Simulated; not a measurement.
**Li chain started as a zigzag under tension and compression**

Wanted: energy, moment and open channels of the Li chain started as a zigzag from 12 % compression to 30 % stretch.

Calculated with an electronic-structure code; DFT PBE, plane waves, PAW; relaxation of a chain's period, in the first sound run; inputs show where later runs differ.

### Step 1. Starting point

The cell holds 2 atoms: 2 Li. Cell: a = 9.000 Å, b = 7.500 Å, c = 4.295 Å, α = 90.0°, β = 90.0°, γ = 90.0°. Vacuum lies along a and b. The structure's axis is c.

### Step 2. Relaxation of atoms and period

Band widths follow the bond lengths, so the chain is relaxed first. The atoms and the third cell vector are free; the box across stays fixed as vacuum. Moments are seeded so that a magnetic state can form if it lies lower. A Fermi-Dirac smearing is set since the result may be a metal. The pressure printed is a third of the stress's trace over the whole box, vacuum included; only the stress along the axis is relaxed.

Contents of input.yaml:

```yaml
crystal:
  lattice:
    - [9.0, 0.0, 0.0]
    - [0.0, 7.5, 0.0]
    - [0.0, 0.0, 4.2946570917]
  atoms:
    - { symbol: Li, position: [0.436569176, 0.5, 0.0], spin: 0.5 }
    - { symbol: Li, position: [0.563430824, 0.5, 0.5], spin: 0.5 }
magnetization:
  spin_polarized: true
kpoints:
  mp_grid: { grid: [1, 1, 19] }
scf:
  occupations: { method: fermi_dirac, width: 0.05 }
hamiltonian:
  xc: pbe
relax:
  cell: { fix: [a, b, alpha, beta, gamma] }
  max_steps: 60
```

On the command line:

```console
> dft run input.yaml --threads 4 --pin off --max-ram 8192MiB --backend cpu --events-out ev --progress --plain --runs-dir out
```

Numbers of over 12 decimals in the logs are rounded to 6 here.

The log of the run:

```text
Engine: dft, aarch64-unknown-linux-gnu
Pseudopotentials: kind: paw
Pseudopotential: Li, paw, valence charge 3, recommended cutoff 420 eV (normal), Li.paw
Functional definition: PBE
  parameter kappa = 0.804
  parameter beta = 0.066725
  exchange = pbe_x(kappa = kappa, mu = beta*pi^2/3)
  correlation = pbe_c(beta = beta)
Crystal: 2 atoms, lattice volume = 289.889 Å³
Basis set: ecut = 420 eV, 5653 PW (Γ), exchange–correlation on 128×108×60 points (8 copies of the dense FFT grid, shifted against one another)
Bands: 8, of which v1, the nominal top of the filled ones, is band 3 counted from 1 (2 counted from 0)
Symmetry: 8 space group operations
Space group: Pmma (ITA 51), of the structure as read, at distance tolerance 6.6e-5 Å
Magnetic group: BNS 51.289 (UNI 387), of the structure as read, at distance tolerance 6.6e-5 Å
k-points: 10 of 19
Non-local potential: Li, projectors of the file, l = 0: 3, l = 1: 2, l = 2: 1
PAW form: soft (Blöchl's): semilocal exchange-correlation on the pseudo side does not see the compensation charge
PAW one-centre angular grid: Li, 110 points (default); XC on 64 Gauss nodes
Initial density: superposition of atomic densities (neutral atoms: chi_scale 0, normalization atom)
Starting moments: Σ|m| = 1 μB on 2 of 2 sites
Initial wavefunctions: pseudopotential atomic-orbital guess
Functional: x = pbe(κ = 0.804, μ = 0.219515), c = pbe(β = 0.066725)
SCF iter   1: F=—  HF=-407.023798 eV  |F-HF|=—  |Δ(HF+E_count)|=         —  Δρ=1.86e-2 (↑1.84e-2 ↓1.86e-2)  dr2=4.76e-1  dr2_m=8.81e-1  M=0.148 μB ∫|m|=0.153 μB  β_m=0.30  ethr=3.10e-3  ⟨swp⟩=5.7  Hψ=1217  notcnv=0
preconditioner: auto → LDOS  [metal: Δε(μ)=0.081 eV  Ē_g=3.325 eV  σ=0.050 eV  W_gap=0.39  n_scr=10 (ndim 8)  ℏωp=3.1 eV  f_vac=0.358  D(μ)=0.97/eV (n_scr^D=2)]
spin=Collinear: LDOS preconditioning applied to the charge; magnetization (m = ρ↑ − ρ↓) channel mixes plain (no charge-response kernel on spin).
SCF iter   2: F=—  HF=-407.174318 eV  |F-HF|=—  |Δ(HF+E_count)|=   1.51e-1  Δρ=1.32e-2 (↑1.30e-2 ↓1.32e-2)  dr2=2.82e-1  dr2_m=4.41e-1  M=0.109 μB ∫|m|=0.113 μB  β_m=0.30  ethr=3.10e-3  ⟨swp⟩=1.2  Hψ=326  notcnv=0
SCF iter   3: F=—  HF=-407.201037 eV  |F-HF|=—  |Δ(HF+E_count)|=   2.67e-2  Δρ=9.19e-3 (↑9.10e-3 ↓9.19e-3)  dr2=5.25e-3  dr2_m=2.21e-1  M=0.073 μB ∫|m|=0.079 μB  β_m=0.30  ethr=3.10e-3  ⟨swp⟩=2.5  Hψ=287  notcnv=0
SCF iter   4: F=—  HF=-407.260649 eV  |F-HF|=—  |Δ(HF+E_count)|=   5.96e-2  Δρ=6.52e-3 (↑6.43e-3 ↓6.52e-3)  dr2=2.76e-3  dr2_m=1.11e-1  M=0.054 μB ∫|m|=0.059 μB  β_m=0.30  ethr=8.75e-5  ⟨swp⟩=3.0  Hψ=319  notcnv=0
SCF iter   5: F=—  HF=-407.293591 eV  |F-HF|=—  |Δ(HF+E_count)|=   3.29e-2  Δρ=4.58e-3 (↑4.57e-3 ↓4.58e-3)  dr2=7.59e-5  dr2_m=5.57e-2  M=0.039 μB ∫|m|=0.045 μB  β_m=0.30  ethr=4.61e-5  ⟨swp⟩=3.0  Hψ=320  notcnv=0
SCF iter   6: F=—  HF=-407.307632 eV  |F-HF|=—  |Δ(HF+E_count)|=   1.40e-2  Δρ=3.25e-3 (↑3.24e-3 ↓3.25e-3)  dr2=3.42e-5  dr2_m=2.80e-2  M=0.030 μB ∫|m|=0.035 μB  β_m=0.30  ethr=1.26e-6  ⟨swp⟩=2.0  Hψ=310  notcnv=0
SCF iter   7: F=—  HF=-407.314910 eV  |F-HF|=—  |Δ(HF+E_count)|=   7.28e-3  Δρ=2.30e-3 (↑2.30e-3 ↓2.30e-3)  dr2=1.42e-6  dr2_m=1.41e-2  M=0.023 μB ∫|m|=0.027 μB  β_m=0.30  ethr=5.69e-7  ⟨swp⟩=2.0  Hψ=311  notcnv=0
Mixer restart at iter 7: flushing history
spin-set hold released at iteration 7 (site moments contracting): the magnetisation degrees of freedom join the quasi-Newton model from the next iteration; the mixer history was flushed
SCF iter   8: F=—  HF=-407.318609 eV  |F-HF|=—  |Δ(HF+E_count)|=   3.70e-3  Δρ=1.63e-3 (↑1.63e-3 ↓1.63e-3)  dr2=8.39e-7  dr2_m=7.08e-3  M=0.018 μB ∫|m|=0.021 μB  β_m=0.65  ethr=2.36e-8  ⟨swp⟩=2.0  Hψ=224  notcnv=0
SCF iter   9: F=—  HF=-407.322671 eV  |F-HF|=—  |Δ(HF+E_count)|=   4.06e-3  Δρ=4.27e-5 (↑4.27e-5 ↓4.25e-5)  dr2=3.16e-8  dr2_m=4.82e-6  M=0.003 μB ∫|m|=0.005 μB  β_m=0.82  ethr=1.40e-8  ⟨swp⟩=3.9  Hψ=287  notcnv=0
SCF iter  10: F=—  HF=-407.322739 eV  |F-HF|=—  |Δ(HF+E_count)|=   6.76e-5  Δρ=1.97e-5 (↑1.93e-5 ↓1.97e-5)  dr2=1.02e-8  dr2_m=1.01e-6  M=0.002 μB ∫|m|=0.003 μB  β_m=0.91  ethr=5.26e-10  ⟨swp⟩=4.9  Hψ=424  notcnv=0
SCF iter  11: F=—  HF=-407.322747 eV  |F-HF|=—  |Δ(HF+E_count)|=   8.32e-6  Δρ=4.06e-6 (↑4.06e-6 ↓3.94e-6)  dr2=3.67e-10  dr2_m=4.25e-8  M=0.000 μB ∫|m|=0.001 μB  β_m=0.96  ethr=1.70e-10  ⟨swp⟩=4.7  Hψ=397  notcnv=0
SCF iter  12: F=—  HF=-407.322747 eV  |F-HF|=—  |Δ(HF+E_count)|=   3.95e-7  Δρ=1.99e-7 (↑1.68e-7 ↓1.99e-7)  dr2=4.28e-11  dr2_m=8.01e-11  M=0.000 μB ∫|m|=0.000 μB  β_m=0.94  ethr=6.11e-12  ⟨swp⟩=4.0  Hψ=384  notcnv=0
SCF iter  13: F=-407.322747 eV  HF=-407.322747 eV  |F-HF|=9.32e-11  |Δ(HF+E_count)|=   1.42e-9  Δρ=4.95e-8 (↑4.23e-8 ↓4.95e-8)  dr2=1.67e-12  dr2_m=5.36e-12  M=0.000 μB ∫|m|=0.000 μB  ethr=1.00e-12  ⟨swp⟩=3.0  Hψ=320  notcnv=0
WARN: the starting moments were not kept: the SCF closed with an absolute magnetisation of 5.5e-6 μB, where they sum to 1 μB in size (2 sites). That is at most 0.1 of that sum. Measured as dr2_m measures the in/out step, that magnetisation stands 1.4e-12 eV from none, at or under the dr2_threshold of 1.0e-7 eV: it is no larger than a step whose dr2_m would equal this threshold. The system may hold no moment; this SCF [...]
SCF 1 converged in 13 iterations: F = -407.322747 eV  dr2 = 1.67e-12
  greatest PAW one-centre occupation: 1.000 electrons in one spin orbital (limit 2), on the Li atom at site 1 (counted from 0), in its partial waves of l = 0
relax step   1: F+E_penalty+E_count = -407.32274734 eV  Δ(F+E_penalty+E_count) = +0.000e0 eV  max|allowed force component| = 9.968e-1 eV/Å  Δτ_max = 0.0000 Å  P = +0.429 GPa  Ω = 289.889 Å³  fix = [a, b, alpha, beta, gamma]  reactions: a +0.531, b -0.297 GPa  (13 SCF iters, dr2 threshold 1.00e-7 eV, accepted)
Crystal: 2 atoms, lattice volume = 291.480 Å³
Basis set: ecut = 420 eV, 5693 PW (Γ), exchange–correlation on 128×108×60 points (8 copies of the dense FFT grid, shifted against one another)
Initial density: handed on by an earlier stage of this run
Starting moments: Σ|m| = 1 μB on 2 of 2 sites; this step starts from the density that it was given
Initial wavefunctions: those handed on with the density
iter 1 solved again at ethr=1.20e-4 eV; its pass at ethr=3.10e-3 eV (dr2=7.22e-3 eV) is discarded
SCF iter   1: F=—  HF=-406.879835 eV  |F-HF|=—  |Δ(HF+E_count)|=         —  Δρ=9.30e-3 (↑9.01e-3 ↓9.30e-3)  dr2=7.23e-3  dr2_m=2.23e-1  M=-0.005 μB ∫|m|=0.094 μB  β_m=0.30  ethr=1.20e-4  ⟨swp⟩=1.0  Hψ=1638  notcnv=0
[...]
SCF 3 converged in 10 iterations: F = -407.763337 eV  dr2 = 2.76e-13
relax step   3: F+E_penalty+E_count = -407.76333692 eV  Δ(F+E_penalty+E_count) = -1.310e-1 eV  max|allowed force component| = 1.159e-1 eV/Å  Δτ_max = 0.1964 Å  P = -0.241 GPa  Ω = 287.886 Å³  energy of the carried Pulay correction = +1.177e-6 eV  fix = [a, b, alpha, beta, gamma]  reactions: a -0.054, b -0.322 GPa  (10 SCF iters, dr2 threshold 2.00e-7 eV, accepted)
[...]
relax step   4: F+E_penalty+E_count = -407.78671194 eV  Δ(F+E_penalty+E_count) = -2.338e-2 eV  max|allowed force component| = 2.341e-2 eV/Å  Δτ_max = 0.0848 Å  P = -0.332 GPa  Ω = 281.447 Å³  energy of the carried Pulay correction = +5.017e-6 eV  fix = [a, b, alpha, beta, gamma]  reactions: a -0.241, b -0.331 GPa  (8 SCF iters, dr2 threshold 2.00e-7 eV, accepted)
[...]
relax step   5: F+E_penalty+E_count = -407.81950757 eV  Δ(F+E_penalty+E_count) = -3.280e-2 eV  max|allowed force component| = 3.194e-2 eV/Å  Δτ_max = 0.0333 Å  P = -0.314 GPa  Ω = 266.953 Å³  energy of the carried Pulay correction = +1.399e-5 eV  fix = [a, b, alpha, beta, gamma]  reactions: a -0.269, b -0.337 GPa  (8 SCF iters, dr2 threshold 2.00e-7 eV, accepted)
[...]
relax step   6: F+E_penalty+E_count = -407.84300959 eV  Δ(F+E_penalty+E_count) = -2.350e-2 eV  max|allowed force component| = 2.960e-3 eV/Å  Δτ_max = 0.0148 Å  P = -0.251 GPa  Ω = 252.881 Å³  energy of the carried Pulay correction = +2.315e-5 eV  fix = [a, b, alpha, beta, gamma]  reactions: a -0.204, b -0.341 GPa  (9 SCF iters, dr2 threshold 2.00e-7 eV, accepted)
[...]
relax step   7: F+E_penalty+E_count = -407.86272994 eV  Δ(F+E_penalty+E_count) = -1.972e-2 eV  max|allowed force component| = 6.602e-2 eV/Å  Δτ_max = 0.0301 Å  P = -0.177 GPa  Ω = 238.791 Å³  energy of the carried Pulay correction = +3.282e-5 eV  fix = [a, b, alpha, beta, gamma]  reactions: a +0.036, b -0.348 GPa  (12 SCF iters, dr2 threshold 1.08e-7 eV, accepted)
[...]
relax step   8: F+E_penalty+E_count = -407.88319661 eV  Δ(F+E_penalty+E_count) = -2.047e-2 eV  max|allowed force component| = 2.830e-2 eV/Å  Δτ_max = 0.0548 Å  P = -0.116 GPa  Ω = 224.508 Å³  energy of the carried Pulay correction = +4.317e-5 eV  fix = [a, b, alpha, beta, gamma]  reactions: a +0.068, b -0.358 GPa  (9 SCF iters, dr2 threshold 2.00e-7 eV, accepted)
[...]
relax step   9: F+E_penalty+E_count = -407.88485849 eV  Δ(F+E_penalty+E_count) = -1.662e-3 eV  max|allowed force component| = 5.968e-3 eV/Å  Δτ_max = 0.0297 Å  P = -0.084 GPa  Ω = 218.483 Å³  energy of the carried Pulay correction = +4.771e-5 eV  fix = [a, b, alpha, beta, gamma]  reactions: a +0.091, b -0.362 GPa  (8 SCF iters, dr2 threshold 5.01e-8 eV, accepted)
Basis set: ecut = 420 eV, 4305 PW (Γ), exchange–correlation on 128×108×48 points (8 copies of the dense FFT grid, shifted against one another)
Initial wavefunctions: pseudopotential atomic-orbital guess (no wavefunctions were taken with the density)
iter 1 solved again at ethr=2.42e-7 eV; its pass at ethr=3.10e-3 eV (dr2=1.45e-5 eV) is discarded
SCF iter   1: F=—  HF=-407.884703 eV  |F-HF|=—  |Δ(HF+E_count)|=         —  Δρ=7.67e-6 (↑7.67e-6 ↓5.02e-6)  dr2=2.05e-8  dr2_m=2.45e-8  M=0.332 μB ∫|m|=0.398 μB  β_m=0.30  ethr=2.42e-7  ⟨swp⟩=2.6  Hψ=1577  notcnv=0
preconditioner: auto → LDOS  [metal: Δε(μ)=0.112 eV  Ē_g=3.376 eV  σ=0.050 eV  W_gap=0.45  n_scr=10 (ndim 8)  ℏωp=3.6 eV  f_vac=0.385  D(μ)=1.37/eV (n_scr^D=4)]
spin=Collinear: LDOS preconditioning applied to the charge; magnetization (m = ρ↑ − ρ↓) channel mixes plain (no charge-response kernel on spin).
SCF iter   2: F=—  HF=-407.884703 eV  |F-HF|=—  |Δ(HF+E_count)|=   4.22e-8  Δρ=5.37e-6 (↑5.37e-6 ↓3.53e-6)  dr2=1.05e-8  dr2_m=1.20e-8  M=0.332 μB ∫|m|=0.398 μB  β_m=0.65  ethr=3.42e-10  ⟨swp⟩=2.2  Hψ=197  notcnv=0
SCF iter   3: F=—  HF=-407.884704 eV  |F-HF|=—  |Δ(HF+E_count)|=   1.32e-6  Δρ=2.79e-7 (↑2.79e-7 ↓2.21e-7)  dr2=9.50e-10  dr2_m=6.43e-11  M=0.332 μB ∫|m|=0.398 μB  β_m=0.82  ethr=1.74e-10  ⟨swp⟩=2.0  Hψ=229  notcnv=0
SCF iter   4: F=—  HF=-407.884704 eV  |F-HF|=—  |Δ(HF+E_count)|=   2.94e-8  Δρ=8.32e-8 (↑7.18e-8 ↓8.32e-8)  dr2=8.48e-11  dr2_m=7.27e-12  M=0.331 μB ∫|m|=0.398 μB  β_m=0.91  ethr=1.58e-11  ⟨swp⟩=2.5  Hψ=211  notcnv=0
SCF iter   5: F=-407.884704 eV  HF=-407.884704 eV  |F-HF|=1.07e-11  |Δ(HF+E_count)|=  1.44e-10  Δρ=2.07e-8 (↑1.78e-8 ↓2.07e-8)  dr2=4.59e-12  dr2_m=3.33e-13  M=0.331 μB ∫|m|=0.398 μB  ethr=1.00e-12  ⟨swp⟩=4.9  Hψ=448  notcnv=0
SCF 10 converged in 5 iterations: F = -407.884704 eV  dr2 = 4.59e-12
relax step  10: F+E_penalty+E_count = -407.88470446 eV  Δ(F+E_penalty+E_count) = +1.540e-4 eV  max|allowed force component| = 5.937e-3 eV/Å  Δτ_max = 0.0000 Å  P = -0.083 GPa  Ω = 218.483 Å³  fix = [a, b, alpha, beta, gamma]  reactions: a +0.091, b -0.362 GPa  stress off target by 2.07e-2 GPa on what of the cell is left free  SCF on the basis re-selected at this cell (its energy is not comparable with the rows above)  (5 SCF iters)
basis re-selected at this cell: Δ(F+E_penalty+E_count) = +1.540e-4 eV, ΔP = +0.000 GPa vs the last step (what re-selecting the basis moved, of the pressure what is left beyond the Pulay correction that the steps carried, after the strain that the cell walked since its last selection, with what the two solves' SCF thresholds leave and, on support functions, any second-order correction that the steps lacked; it is no measure of the basis error at this ecutwfc). The dense FFT grid was sized anew with the basis: this SCF ran on 64×54×24 points, the steps before it on 64×54×30, so part of this shift can come from that change (see relax.cell in the input reference). [rest of the remark cut]
SCF converged after 5 iterations
Magnetization: 0.3315 μB (3.1657 up, 2.8343 down)
Absolute magnetization: 0.3982 μB (∫|ρ↑−ρ↓|, with the PAW one-centre terms)
Spin contamination: 0.0111 ħ² per cell (⟨S²⟩ above its minimum at these occupations)
Per-site moments (μB) at R_I (Å): [(0.035675, 1.200741), (0.035675, 1.200741)]
Free energy (F): -407.884704 eV
Harris-Foulkes:  -407.884704 eV  (|F-HF|=1.07e-11)
Internal energy: -407.873622 eV  (E = F + TS)
E sigma→0 (E₀):  -407.879163 eV
Entropy (-TS):   -0.011082 eV (-5.541 meV/atom)
Fermi energy:    -1.769969 eV
--- Per-component energies (eV) ---
  E_band       = -204.143218
  E_kinetic    = 40.542133
  E_local      = -439.765998  (includes V_loc(G=0)·N_el)
  E_nonlocal   = -66.577705
  E_hartree    = 155.129548
  E_xc         = -18.291925
  E_vxc        = -23.477271  (∫ρ·V_xc dr)
  E_paw        = -41.939947  (= ΣΔE_a)
  E_vpaw       = -25.123493  (= ΣTr[D̂ρ^β])
  E_aug_tail   = 0.000029  (compensation charges beyond the density's cutoff)
  E_ewald      = -36.969758
  E_smearing   = -0.011082  (= −TS)
  E_closure    = -0.000000  (closes the sum)
  Σ components = -407.884704   (vs F -407.884704, Δ=0.00e0)
--- Forces (eV/Å), atoms counted from 1 ---
  atom   1  Li    -0.00593705    -0.00000000    -0.00000000
  atom   2  Li     0.00593705     0.00000000     0.00000000
  max |Σ_I F_I| component: 8.67e-19 eV/Å
--- Stress (GPa, compression-positive) ---
        0.091331      -0.000000       0.000000
       -0.000000      -0.362121      -0.000000
        0.000000      -0.000000       0.020706
  P = ⅓ Tr σ = -0.0834 GPa (-0.834 kbar)
--- Relaxed structure (9 steps of the walk, 9 accepted, 1 SCFs on fresh bases) ---
  F+E_penalty+E_count = -407.88470446 eV   max|allowed force component| = 5.937e-3 eV/Å   (the final SCF, on the basis selected at the relaxed cell)
  cell:  # Å, volume = 218.4832 Å³
    - [9.0, 0, 0]
    - [0, 7.5, 0]
    - [0, 0, 3.236788]
  atoms:
    - { symbol: Li, position: [0.365582, 0.5, 0.0] }
    - { symbol: Li, position: [0.634418, 0.5, 0.5] }
```

It took 21 s on 4 threads of Arm Neoverse N1, shared host; peak memory 0.44 GiB.

Relaxation path:

| step | energy less that of the first step (eV) | largest force component (eV/Å) | pressure (GPa) | volume (Å³) |
| --- | --- | --- | --- | --- |
| 1 | 0.0000 | 0.9968 | 0.43 | 289.89 |
| 2 | -0.3096 | 0.5432 | 0.05 | 291.48 |
| 3 | -0.4406 | 0.1159 | -0.24 | 287.89 |
| 4 | -0.4640 | 0.0234 | -0.33 | 281.45 |
| 5 | -0.4968 | 0.0319 | -0.31 | 266.95 |
| 6 | -0.5203 | 0.0030 | -0.25 | 252.88 |
| 7 | -0.5400 | 0.0660 | -0.18 | 238.79 |
| 8 | -0.5605 | 0.0283 | -0.12 | 224.51 |
| 9 | -0.5621 | 0.0060 | -0.08 | 218.48 |
| 10* | -0.5620 | 0.0059 | -0.08 | 218.48 |

Relaxation steps marked * repeat the geometry before them on a plane-wave basis chosen anew for their cell, so energy and pressure can jump there.

Forces are held to the 8 operations that the run works with; a distortion that breaks them can't arise in this run.

| cell as run | before | after | change |
| --- | --- | --- | --- |
| c (Å) | 4.295 | 3.237 | -24.6 % |

The atoms that moved most (Å, along periodic axes as changes of fractional coordinates times the final cell, across vacuum about the mean position):

| atom | dx | dy | dz | length |
| --- | --- | --- | --- | --- |
| Li1 | -0.639 | 0.000 | 0.000 | 0.639 |
| Li2 | 0.639 | 0.000 | 0.000 | 0.639 |

Final coordinates:

```xyz
2
Lattice="9.0000 0.0000 0.0000 0.0000 7.5000 0.0000 0.0000 0.0000 3.2368" Properties=species:S:1:pos:R:3
Li    3.2902    3.7500    0.0000
Li    5.7098    3.7500    1.6184
```

Numbers from this step:

```
energy at zero smearing    : -407.8792 eV
total moment               : 0.3315 μB
absolute moment            : 0.3982 μB
cell length along the wire : 3.237 Å
```

The cell's length comes to 3.237 Å with an absolute moment of 0.40 μB a cell. That is -25 % against the start, more than a small adjustment.

[end of part 1 of 4]

[Logs are printed without paths, hosts, clocks, repeated set-up lines and the standing remarks that a program may print on its own settings, such as how far it seeks lower states.]

[Hosts, paths, dates, database ids (printed as entryN), source tags and the programs' standing remarks are cut or masked in the printed files.]
